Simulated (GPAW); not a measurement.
Computed results, one entry a study.

```cif
data_alpd16
_symmetry_space_group_name_H-M 'P 1'
_symmetry_Int_Tables_number 1
_cell_length_a 9.0000
_cell_length_b 9.0000
_cell_length_c 42.2938
_cell_angle_alpha 90.000
_cell_angle_beta 90.000
_cell_angle_gamma 90.000
_cell_volume 3425.80
loop_
_atom_site_label
_atom_site_type_symbol
_atom_site_fract_x
_atom_site_fract_y
_atom_site_fract_z
_atom_site_occupancy
Pd1 Pd 0.50000 0.50000 0.02956 1
Pd2 Pd 0.50000 0.50000 0.08867 1
Pd3 Pd 0.50000 0.50000 0.14778 1
Pd4 Pd 0.50000 0.50000 0.20689 1
Pd5 Pd 0.50000 0.50000 0.26600 1
Pd6 Pd 0.50000 0.50000 0.32511 1
Pd7 Pd 0.50000 0.50000 0.38422 1
Pd8 Pd 0.50000 0.50000 0.44578 1
Al9 Al 0.50000 0.50000 0.50000 1
Pd10 Pd 0.50000 0.50000 0.55422 1
Pd11 Pd 0.50000 0.50000 0.61578 1
Pd12 Pd 0.50000 0.50000 0.67489 1
Pd13 Pd 0.50000 0.50000 0.73400 1
Pd14 Pd 0.50000 0.50000 0.79311 1
Pd15 Pd 0.50000 0.50000 0.85222 1
Pd16 Pd 0.50000 0.50000 0.91133 1
Pd17 Pd 0.50000 0.50000 0.97044 1
_calc_subject 'Geometry or basis: what sets the conductance of a Pd chain with one Al atom in line'
_calc_method 'GPAW LCAO, PAW setups; Landauer transmission from Green's functions with principal layers (ASE), zero bias (and 2 further levels or steps)'
_calc_program 'GPAW 26.7.0'
_calc_settings_of_one_run 'DZP basis, PBE, grid spacing 0.2 Å, smearing width 0.1 eV, energies (-2, 2, 0.025) eV, broadening 0.0001 eV, 1×1×2 SCF mesh, 9 k-points along the leads, period 12.5 Å, temperature 300 K, bias (0.1, 0.2, 0.5, 1, 1.5, 2) V'
_calc_cost '7 runs, 48 min in all on 1 thread of Intel Xeon Platinum 8375C at 2.90GHz (Ice Lake), shared host (the runs of this entry)'
_calc_notes 'The leads kept an estimated spacing and the cell its length, so the junction may be under some tension or compression. The geometry comes from the orbital basis, which tends to overbind, and kept the symmetry of the start, so a structure of lower symmetry may lie lower. The run had no spin polarisation, so a magnetic state, which chains and small molecules with open shells often have, wasn’t tested. The currents use the zero-bias T(E) throughout, which holds only while the bias is small against the distance to the nearest feature.'
_calc_conductance '1.07 G₀'
_calc_transmission_at_the_fermi_level_mean_of_the_spins '1.08'
_calc_open_channels_of_the_lead_there '4'
```

[Logs are printed without paths, hosts, clocks, repeated set-up lines and the standing remarks that a program may print on its own settings, such as how far it seeks lower states.]

[Hosts, paths, dates, database ids (printed as entryN), source tags and the programs' standing remarks are cut or masked in the printed files.]
